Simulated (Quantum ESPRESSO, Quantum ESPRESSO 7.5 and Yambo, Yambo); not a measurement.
**A GW chain in Yambo: SnS2 (1T monolayer)**

Aim: the G0W0 gap of SnS2 (1T monolayer) on PBE, step by step.

Calculated with Quantum ESPRESSO 7.5 and Yambo 5.3.0; PBE and many-body steps on it, plane waves.

**1. The starting structure**

The cell holds 3 atoms: 1 Sn and 2 S. Cell: a = 3.705 Å, b = 3.705 Å, c = 15.000 Å, α = 90.0°, β = 90.0°, γ = 120.0°. Vacuum lies along c.

The structure was relaxed with PBE. The runs that relaxed it are not among those shown.

**2. Ground state**

This step: Quantum ESPRESSO 7.5; DFT, PBE, plane waves, norm-conserving pseudopotentials.

The ground-state density comes first.

Input file pw.in:

```
&control
  calculation = 'scf'
  prefix = 'x'
  outdir = 'o'
  pseudo_dir = 'pseudo'
/
&system
  ibrav = 0
  nat = 3
  ntyp = 2
  ecutwfc = 84.0
  nbnd = 22
  force_symmorphic = .true.
/
&electrons
  conv_thr = 1e-10
  electron_maxstep = 80
  mixing_beta = 0.5
/
ATOMIC_SPECIES
  Sn 118.71 Sn.upf
  S 32.06 S.upf
CELL_PARAMETERS angstrom
  3.7049653027 -0.0000000002 0.0000000000
  -1.8524826512 3.2085940724 0.0000000000
  0.0000000000 0.0000000000 15.0000000000
ATOMIC_POSITIONS crystal
  Sn 0.0000000000 0.0000000000 0.5000000000
  S 0.3333333333 0.6666666667 0.5986856542
  S 0.6666666667 0.3333333333 0.4013143458
K_POINTS automatic
  9 9 1 0 0 0
```

Run with:

```
OMP_NUM_THREADS=1 mpirun -n 8 pw.x -nk 8 -in pw.in > pw.out
```

Log:

```text
Program PWSCF v.7.5 starts

     This program is part of the open-source Quantum ESPRESSO suite
     for quantum simulation of materials; please cite
         "P. Giannozzi et al., J. Phys.:Condens. Matter 21 395502 (2009);
         "P. Giannozzi et al., J. Phys.:Condens. Matter 29 465901 (2017);
         "P. Giannozzi et al., J. Chem. Phys. 152 154105 (2020);
     in publications or presentations arising from this work. More details at
     Message from routine setup:
     using ibrav=0 with symmetry is DISCOURAGED, use correct ibrav instead

     G-vector sticks info

     bravais-lattice index     =            0
     lattice parameter (alat)  =       7.0014  a.u.
     unit-cell volume          =    1203.3356 (a.u.)^3
     number of atoms/cell      =            3
     number of atomic types    =            2
     number of electrons       =        34.00
     number of Kohn-Sham states=           22
     kinetic-energy cutoff     =      84.0000  Ry
     charge density cutoff     =     336.0000  Ry
     scf convergence threshold =      1.0E-10
     mixing beta               =       0.5000
     number of iterations used =            8  plain     mixing
     Exchange-correlation= PBE
                           (   1   4   3   4   0   0   0)

     celldm(1)=   7.001370  celldm(2)=   0.000000  celldm(3)=   0.000000
     celldm(4)=   0.000000  celldm(5)=   0.000000  celldm(6)=   0.000000

     crystal axes: (cart. coord. in units of alat)
               a(1) = (   1.000000  -0.000000   0.000000 )
               a(2) = (  -0.500000   0.866025   0.000000 )
               a(3) = (   0.000000   0.000000   4.048621 )

     reciprocal axes: (cart. coord. in units 2 pi/alat)
               b(1) = (  1.000000  0.577350 -0.000000 )
               b(2) = (  0.000000  1.154701 -0.000000 )
               b(3) = ( -0.000000 -0.000000  0.246998 )
     Pseudo is Norm-conserving + core correction, Zval = 22.0
     Generated using ONCVPSP code by D. R. Hamann
     Using radial grid of 1628 points,  6 beta functions with:
     Pseudo is Norm-conserving + core correction, Zval =  6.0
     Generated using ONCVPSP code by D. R. Hamann
     Using radial grid of 1146 points,  6 beta functions with:
     Sn               22.00   118.71000     Sn( 1.00)
     S                 6.00    32.06000     S ( 1.00)

     12 Sym. Ops., with inversion, found

   Cartesian axes

     site n.     atom                  positions (alat units)
         1        Sn     tau(   1) = (   0.0000000   0.0000000   2.0243105  )
         2        S      tau(   2) = (  -0.0000000   0.5773503   2.4238513  )
         3        S      tau(   3) = (   0.5000000   0.2886751   1.6247697  )

     number of k points=    12
                       cart. coord. in units 2pi/alat
        k(    1) = (   0.0000000   0.0000000   0.0000000), wk =   0.0246914
        k(    2) = (   0.0000000   0.1283001   0.0000000), wk =   0.1481481
        k(    3) = (   0.0000000   0.2566001   0.0000000), wk =   0.1481481
        k(    4) = (   0.0000000   0.3849002   0.0000000), wk =   0.1481481
        k(    5) = (   0.0000000   0.5132002   0.0000000), wk =   0.1481481
        k(    6) = (   0.1111111   0.1924501   0.0000000), wk =   0.1481481
        k(    7) = (   0.1111111   0.3207501   0.0000000), wk =   0.2962963
        k(    8) = (   0.1111111   0.4490502   0.0000000), wk =   0.2962963
        k(    9) = (   0.1111111   0.5773503   0.0000000), wk =   0.1481481
        k(   10) = (   0.2222222   0.3849002   0.0000000), wk =   0.1481481
        k(   11) = (   0.2222222   0.5132002   0.0000000), wk =   0.2962963
        k(   12) = (   0.3333333   0.5773503   0.0000000), wk =   0.0493827

     Dense  grid:   125187 G-vectors     FFT dimensions: (  45,  45, 180)

     Initial potential from superposition of free atoms

     starting charge      33.9984, renormalised to      34.0000
     Starting wfcs are   21 randomized atomic wfcs +    1 random wfcs

     per-process dynamical memory:    97.6 Mb

     Self-consistent Calculation

     iteration #  1     ecut=    84.00 Ry     beta= 0.50

     Threshold (ethr) on eigenvalues was too large:
     Diagonalizing with lowered threshold

     total energy              =    -487.33430170 Ry
     estimated scf accuracy    <       0.13701228 Ry

     iteration #  2     ecut=    84.00 Ry     beta= 0.50

     total energy              =    -487.36248282 Ry
     estimated scf accuracy    <       0.03143106 Ry

     iteration #  3     ecut=    84.00 Ry     beta= 0.50

     total energy              =    -487.36932543 Ry
     estimated scf accuracy    <       0.00343174 Ry

     iteration #  4     ecut=    84.00 Ry     beta= 0.50

     total energy              =    -487.36970032 Ry
     estimated scf accuracy    <       0.00038707 Ry

     iteration #  5     ecut=    84.00 Ry     beta= 0.50

     total energy              =    -487.36971682 Ry
     estimated scf accuracy    <       0.00001526 Ry

     iteration #  6     ecut=    84.00 Ry     beta= 0.50

     total energy              =    -487.36972084 Ry
     estimated scf accuracy    <       0.00000101 Ry

     iteration #  7     ecut=    84.00 Ry     beta= 0.50

     total energy              =    -487.36972109 Ry
     estimated scf accuracy    <       0.00000008 Ry

     iteration #  8     ecut=    84.00 Ry     beta= 0.50

     total energy              =    -487.36972110 Ry
     estimated scf accuracy    <       0.00000003 Ry

     iteration #  9     ecut=    84.00 Ry     beta= 0.50

     total energy              =    -487.36972110 Ry
     estimated scf accuracy    <          6.1E-10 Ry

     iteration # 10     ecut=    84.00 Ry     beta= 0.50

     total energy              =    -487.36972111 Ry
     estimated scf accuracy    <          2.3E-10 Ry

     iteration # 11     ecut=    84.00 Ry     beta= 0.50

     End of self-consistent calculation

          k = 0.0000 0.0000 0.0000 ( 15641 PWs)   bands (ev):

  -130.2407 -86.0157 -86.0157 -86.0130 -22.2291 -22.2291 -22.1961 -22.1729
   -22.1729 -14.6974 -13.0124  -6.2774  -2.2021  -1.9342  -1.9342  -1.5747
    -1.5747   0.8249   2.3262   3.9262   3.9262   4.8757

          k = 0.0000 0.1283 0.0000 ( 15663 PWs)   bands (ev):

  -130.2408 -86.0157 -86.0157 -86.0129 -22.2354 -22.2229 -22.1915 -22.1771
   -22.1727 -14.5677 -12.9217  -6.3248  -2.8190  -2.2879  -2.1446  -2.0462
    -1.4791   1.2564   2.9110   3.8010   4.2076   5.1554

          k = 0.0000 0.2566 0.0000 ( 15634 PWs)   bands (ev):

  -130.2407 -86.0159 -86.0157 -86.0129 -22.2537 -22.2094 -22.1895 -22.1753
   -22.1690 -14.1930 -12.6901  -6.6175  -4.1052  -2.9058  -2.8521  -2.0186
    -1.5042   1.2009   3.3362   4.5912   4.7617   5.4450

          k = 0.0000 0.3849 0.0000 ( 15634 PWs)   bands (ev):

     [... further k-points ...]

     highest occupied, lowest unoccupied level (ev):    -1.4791    0.1481

!    total energy              =    -487.36972111 Ry
     estimated scf accuracy    <          9.2E-11 Ry

     The total energy is the sum of the following terms:
     one-electron contribution =   -1257.90756525 Ry
     hartree contribution      =     619.66937787 Ry
     xc contribution           =     -66.73088927 Ry
     ewald contribution        =     217.59935555 Ry

     convergence has been achieved in  11 iterations

     XML data file, charge density, pseudopotentials, collected wavefunctions

=------------------------------------------------------------------------------=
   JOB DONE.
=------------------------------------------------------------------------------=
```

Wall time 19 s (8 MPI ranks of Arm Neoverse V2, shared host); peak memory 1.1 GiB.

Numbers from this step:

| Property | Result |
| --- | --- |
| total energy | -6631.0029 eV |
| gap | 1.627 eV |
| k of the valence top | 0, 0.1111, 0 |
| k of the conduction bottom | 0, 0.4444, 0 |
| least direct gap | 1.844 eV |

The gap is indirect, with the least direct gap 0.22 eV higher.

**3. Bands along the symmetry lines**

Levels along a band path, at the cheap level, show where the edges lie and whether the meshes to come will hold them.

Input file pw.in:

```
&control
  calculation = 'bands'
  prefix = 'x'
  outdir = 'o'
  pseudo_dir = 'pseudo'
/
&system
  ibrav = 0
  nat = 3
  ntyp = 2
  ecutwfc = 84.0
  nbnd = 23
  force_symmorphic = .true.
/
&electrons
  conv_thr = 1e-9
  electron_maxstep = 80
  diago_full_acc = .true.
  diago_thr_init = 5e-6
/
ATOMIC_SPECIES
  Sn 118.71 Sn.upf
  S 32.06 S.upf
CELL_PARAMETERS angstrom
  3.7049653027 -0.0000000002 0.0000000000
  -1.8524826512 3.2085940724 0.0000000000
  0.0000000000 0.0000000000 15.0000000000
ATOMIC_POSITIONS crystal
  Sn 0.0000000000 0.0000000000 0.5000000000
  S 0.3333333333 0.6666666667 0.5986856542
  S 0.6666666667 0.3333333333 0.4013143458
K_POINTS crystal
  25
  0.00000000 0.00000000 0.00000000 1
  0.06250000 0.00000000 0.00000000 1
  0.12500000 0.00000000 0.00000000 1
  0.18750000 0.00000000 0.00000000 1
  0.25000000 0.00000000 0.00000000 1
  0.31250000 0.00000000 0.00000000 1
  0.37500000 0.00000000 0.00000000 1
  0.43750000 0.00000000 0.00000000 1
  0.50000000 0.00000000 0.00000000 1
  0.47916667 0.04166667 0.00000000 1
  0.45833333 0.08333333 0.00000000 1
  0.43750000 0.12500000 0.00000000 1
  0.41666666 0.16666666 0.00000000 1
  0.39583333 0.20833333 0.00000000 1
  0.37500000 0.25000000 0.00000000 1
  0.35416666 0.29166666 0.00000000 1
  0.33333333 0.33333333 0.00000000 1
  0.29166666 0.29166666 0.00000000 1
  0.25000000 0.25000000 0.00000000 1
  0.20833333 0.20833333 0.00000000 1
  0.16666666 0.16666666 0.00000000 1
  0.12500000 0.12500000 0.00000000 1
  0.08333333 0.08333333 0.00000000 1
  0.04166667 0.04166667 0.00000000 1
  0.00000000 0.00000000 0.00000000 1
```

Log:

```text
[banner, memory and clock lines left out]
Program PWSCF v.7.5 starts

     Atomic positions and unit cell read from directory:
     o/x.save/

     Message from routine setup:
     using ibrav=0 with symmetry is DISCOURAGED, use correct ibrav instead

     G-vector sticks info

     bravais-lattice index     =            0
     lattice parameter (alat)  =       7.0014  a.u.
     unit-cell volume          =    1203.3356 (a.u.)^3
     number of atoms/cell      =            3
     number of atomic types    =            2
     number of electrons       =        34.00
     number of Kohn-Sham states=           23
     kinetic-energy cutoff     =      84.0000  Ry
     charge density cutoff     =     336.0000  Ry
     Exchange-correlation= PBE
                           (   1   4   3   4   0   0   0)

     celldm(1)=   7.001370  celldm(2)=   0.000000  celldm(3)=   0.000000
     celldm(4)=   0.000000  celldm(5)=   0.000000  celldm(6)=   0.000000

     crystal axes: (cart. coord. in units of alat)
               a(1) = (   1.000000  -0.000000   0.000000 )
               a(2) = (  -0.500000   0.866025   0.000000 )
               a(3) = (   0.000000   0.000000   4.048621 )

     reciprocal axes: (cart. coord. in units 2 pi/alat)
               b(1) = (  1.000000  0.577350 -0.000000 )
               b(2) = (  0.000000  1.154701 -0.000000 )
               b(3) = ( -0.000000 -0.000000  0.246998 )
     Pseudo is Norm-conserving + core correction, Zval = 22.0
     Generated using ONCVPSP code by D. R. Hamann
     Using radial grid of 1628 points,  6 beta functions with:
     Pseudo is Norm-conserving + core correction, Zval =  6.0
     Generated using ONCVPSP code by D. R. Hamann
     Using radial grid of 1146 points,  6 beta functions with:
     Sn               22.00   118.71000     Sn( 1.00)
     S                 6.00    32.06000     S ( 1.00)

     12 Sym. Ops., with inversion, found

   Cartesian axes

     site n.     atom                  positions (alat units)
         1        Sn     tau(   1) = (   0.0000000   0.0000000   2.0243105  )
         2        S      tau(   2) = (  -0.0000000   0.5773503   2.4238513  )
         3        S      tau(   3) = (   0.5000000   0.2886751   1.6247697  )

     number of k points=    25
                       cart. coord. in units 2pi/alat
        k(    1) = (   0.0000000   0.0000000   0.0000000), wk =   0.0800000
        k(    2) = (   0.0625000   0.0360844   0.0000000), wk =   0.0800000
        k(    3) = (   0.1250000   0.0721688   0.0000000), wk =   0.0800000
[...]
[... 13 further rows ...]
        k(   24) = (   0.0416667   0.0721688   0.0000000), wk =   0.0800000
        k(   25) = (   0.0000000   0.0000000   0.0000000), wk =   0.0800000

     Dense  grid:   125187 G-vectors     FFT dimensions: (  45,  45, 180)

     The potential is recalculated from file :
     o/x.save/charge-density

     Starting wfcs are   21 randomized atomic wfcs +    2 random wfcs

     Band Structure Calculation

     End of band structure calculation

          k = 0.0000 0.0000 0.0000 ( 15641 PWs)   bands (ev):

  -130.2408 -86.0158 -86.0158 -86.0130 -22.2292 -22.2292 -22.1962 -22.1730
   -22.1730 -14.6974 -13.0124  -6.2774  -2.2021  -1.9343  -1.9343  -1.5747
    -1.5747   0.8248   2.3261   3.9261   3.9261   4.8757   5.2000

          k = 0.0625 0.0361 0.0000 ( 15649 PWs)   bands (ev):

  -130.2408 -86.0158 -86.0158 -86.0130 -22.2312 -22.2272 -22.1947 -22.1743
[...]
-1.5212   1.0121   2.5643   3.8294   4.0212   4.9802   5.2291

          k = 0.1250 0.0722 0.0000 ( 15665 PWs)   bands (ev):

[...]
-1.4733   1.3086   2.9922   3.8455   4.2732   5.2071   5.3327

[...]
k = 0.0417 0.0722 0.0000 ( 15655 PWs)   bands (ev):

[...]
-1.5581   1.0627   2.6356   3.7999   4.0580   5.0114   5.2388

          k = 0.0000 0.0000 0.0000 ( 15641 PWs)   bands (ev):

  -130.2408 -86.0158 -86.0158 -86.0130 -22.2292 -22.2292 -22.1962 -22.1730
   -22.1730 -14.6974 -13.0124  -6.2774  -2.2021  -1.9343  -1.9343  -1.5747
    -1.5747   0.8248   2.3261   3.9261   3.9261   4.8757   5.2000

     XML data file, pseudopotentials, collected wavefunctions
```

It took 11 s on 8 MPI ranks; peak memory 0.97 GiB.

This step gave:

| Item | Value |
| --- | --- |
| gap | 1.564 eV |
| k of the valence top | 0.125, 0, 0 |
| k of the conduction bottom | 0.5, 0, 0 |
| least direct gap | 1.797 eV |

The gap is 1.564 eV, −0.064 eV from the run before at this level.

The electronic bands at the labelled points (eV, zero at the top of the highest filled band):

```
  point  band 14  band 15  band 16  band 17  band 18  band 19  band 20  band 21
      Γ    -0.46    -0.46    -0.10    -0.10     2.30     3.80     5.40     5.40
halfway    -1.60    -1.51    -0.51    -0.06     2.53     4.88     6.21     6.35
      M    -2.16    -1.90    -0.43    -0.23     1.56     4.80     6.41     6.43
halfway    -2.92    -2.21    -0.65    -0.39     2.30     5.80     6.20     6.68
      K    -3.41    -2.99    -0.56    -0.56     2.64     6.18     6.18     7.45
halfway    -2.55    -1.20    -0.74    -0.27     2.81     5.53     5.91     6.33
      Γ    -0.46    -0.46    -0.10    -0.10     2.30     3.80     5.40     5.40
```

**4. Empty states on the mesh, 6×6×1 mesh, 100 bands**

The sums over transitions need many empty states on a uniform mesh; this step solves for them.

Input file pw.in:

```
&control
  calculation = 'nscf'
  prefix = 'x'
  outdir = 'o'
  pseudo_dir = 'pseudo'
/
&system
  ibrav = 0
  nat = 3
  ntyp = 2
  ecutwfc = 84.0
  nbnd = 100
  force_symmorphic = .true.
/
&electrons
  conv_thr = 1e-9
  electron_maxstep = 80
  diago_full_acc = .true.
  diago_thr_init = 5e-6
/
ATOMIC_SPECIES
  Sn 118.71 Sn.upf
  S 32.06 S.upf
CELL_PARAMETERS angstrom
  3.7049653027 -0.0000000002 0.0000000000
  -1.8524826512 3.2085940724 0.0000000000
  0.0000000000 0.0000000000 15.0000000000
ATOMIC_POSITIONS crystal
  Sn 0.0000000000 0.0000000000 0.5000000000
  S 0.3333333333 0.6666666667 0.5986856542
  S 0.6666666667 0.3333333333 0.4013143458
K_POINTS automatic
  6 6 1 0 0 0
```

Run with:

```
OMP_NUM_THREADS=1 mpirun -n 8 pw.x -nk 4 -in pw.in > pw.out
```

Log:

```text
[banner, memory and clock lines left out]
Program PWSCF v.7.5 starts

     Atomic positions and unit cell read from directory:
     o/x.save/

     Message from routine setup:
     using ibrav=0 with symmetry is DISCOURAGED, use correct ibrav instead

     bravais-lattice index     =            0
     lattice parameter (alat)  =       7.0014  a.u.
     unit-cell volume          =    1203.3356 (a.u.)^3
     number of atoms/cell      =            3
     number of atomic types    =            2
     number of electrons       =        34.00
     number of Kohn-Sham states=          100
     kinetic-energy cutoff     =      84.0000  Ry
     charge density cutoff     =     336.0000  Ry
     Exchange-correlation= PBE
                           (   1   4   3   4   0   0   0)

     celldm(1)=   7.001370  celldm(2)=   0.000000  celldm(3)=   0.000000
     celldm(4)=   0.000000  celldm(5)=   0.000000  celldm(6)=   0.000000

     crystal axes: (cart. coord. in units of alat)
               a(1) = (   1.000000  -0.000000   0.000000 )
               a(2) = (  -0.500000   0.866025   0.000000 )
               a(3) = (   0.000000   0.000000   4.048621 )

     reciprocal axes: (cart. coord. in units 2 pi/alat)
               b(1) = (  1.000000  0.577350 -0.000000 )
               b(2) = (  0.000000  1.154701 -0.000000 )
               b(3) = ( -0.000000 -0.000000  0.246998 )
     Pseudo is Norm-conserving + core correction, Zval = 22.0
     Generated using ONCVPSP code by D. R. Hamann
     Using radial grid of 1628 points,  6 beta functions with:
     Pseudo is Norm-conserving + core correction, Zval =  6.0
     Generated using ONCVPSP code by D. R. Hamann
     Using radial grid of 1146 points,  6 beta functions with:
     Sn               22.00   118.71000     Sn( 1.00)
     S                 6.00    32.06000     S ( 1.00)

     12 Sym. Ops., with inversion, found

   Cartesian axes

     site n.     atom                  positions (alat units)
         1        Sn     tau(   1) = (   0.0000000   0.0000000   2.0243105  )
         2        S      tau(   2) = (  -0.0000000   0.5773503   2.4238513  )
         3        S      tau(   3) = (   0.5000000   0.2886751   1.6247697  )

     number of k points=     7
                       cart. coord. in units 2pi/alat
        k(    1) = (   0.0000000   0.0000000   0.0000000), wk =   0.0555556
        k(    2) = (   0.0000000   0.1924501   0.0000000), wk =   0.3333333
        k(    3) = (   0.0000000   0.3849002   0.0000000), wk =   0.3333333
        k(    4) = (  -0.0000000  -0.5773503   0.0000000), wk =   0.1666667
        k(    5) = (   0.1666667   0.2886751   0.0000000), wk =   0.3333333
        k(    6) = (   0.1666667   0.4811252   0.0000000), wk =   0.6666667
        k(    7) = (   0.3333333   0.5773503   0.0000000), wk =   0.1111111

     Dense  grid:   125187 G-vectors     FFT dimensions: (  45,  45, 180)

     The potential is recalculated from file :
     o/x.save/charge-density

     Starting wfcs are   21 randomized atomic wfcs +   79 random wfcs

     Band Structure Calculation

     End of band structure calculation

          k = 0.0000 0.0000 0.0000 ( 15641 PWs)   bands (ev):

  -130.2408 -86.0158 -86.0158 -86.0130 -22.2292 -22.2292 -22.1962 -22.1730
   -22.1730 -14.6974 -13.0124  -6.2774  -2.2021  -1.9343  -1.9343  -1.5747
    -1.5747   0.8248   2.3261   3.9261   3.9261   4.8757   5.2000   6.6533
[...]
32.9618  32.9718  32.9718  33.0760

          k = 0.0000 0.1925 0.0000 ( 15646 PWs)   bands (ev):

[...]
32.6701  33.3382  33.8595  34.2946

          k = 0.0000 0.3849 0.0000 ( 15634 PWs)   bands (ev):

[...]
28.5430  29.0192  29.4857  29.5088  30.2677  30.2734  30.7127  30.7939
    31.1760  31.2667  31.8669  32.2465  32.2542  32.6290  33.2187  33.5147
    33.5357  33.7320  33.7390  34.2215

          k =-0.0000-0.5774 0.0000 ( 15632 PWs)   bands (ev):

     [... further k-points ...]

     highest occupied, lowest unoccupied level (ev):    -1.4729    0.0902

     XML data file, pseudopotentials, collected wavefunctions
```

Elapsed: 22 s, on 8 MPI ranks; peak memory 1 GiB.

Numbers from this step:

* gap: 1.563 eV
* k of the valence top: 0, 0.1667, 0
* k of the conduction bottom: 0, -0.5, 0
* least direct gap: 1.797 eV
* k points computed: 7
* lowest point of the top converged band, above the valence top: 34.55 eV

On this mesh the gap is 1.563 eV.

(Part 1 of 2 ends here.)

[Paths, hosts, dates, memory and timing lines, banners, echoed tables and standing remarks are left out of the program output.]

[Logs are printed without paths, hosts, clocks, repeated set-up lines and the standing remarks that a program may print on its own settings, such as how far it seeks lower states.]

[Runs of the session that timed out or met a known fault of the program may be left out.]

[Hosts, paths, dates, database ids (printed as entryN), source tags and the programs' standing remarks are cut or masked in the printed files.]
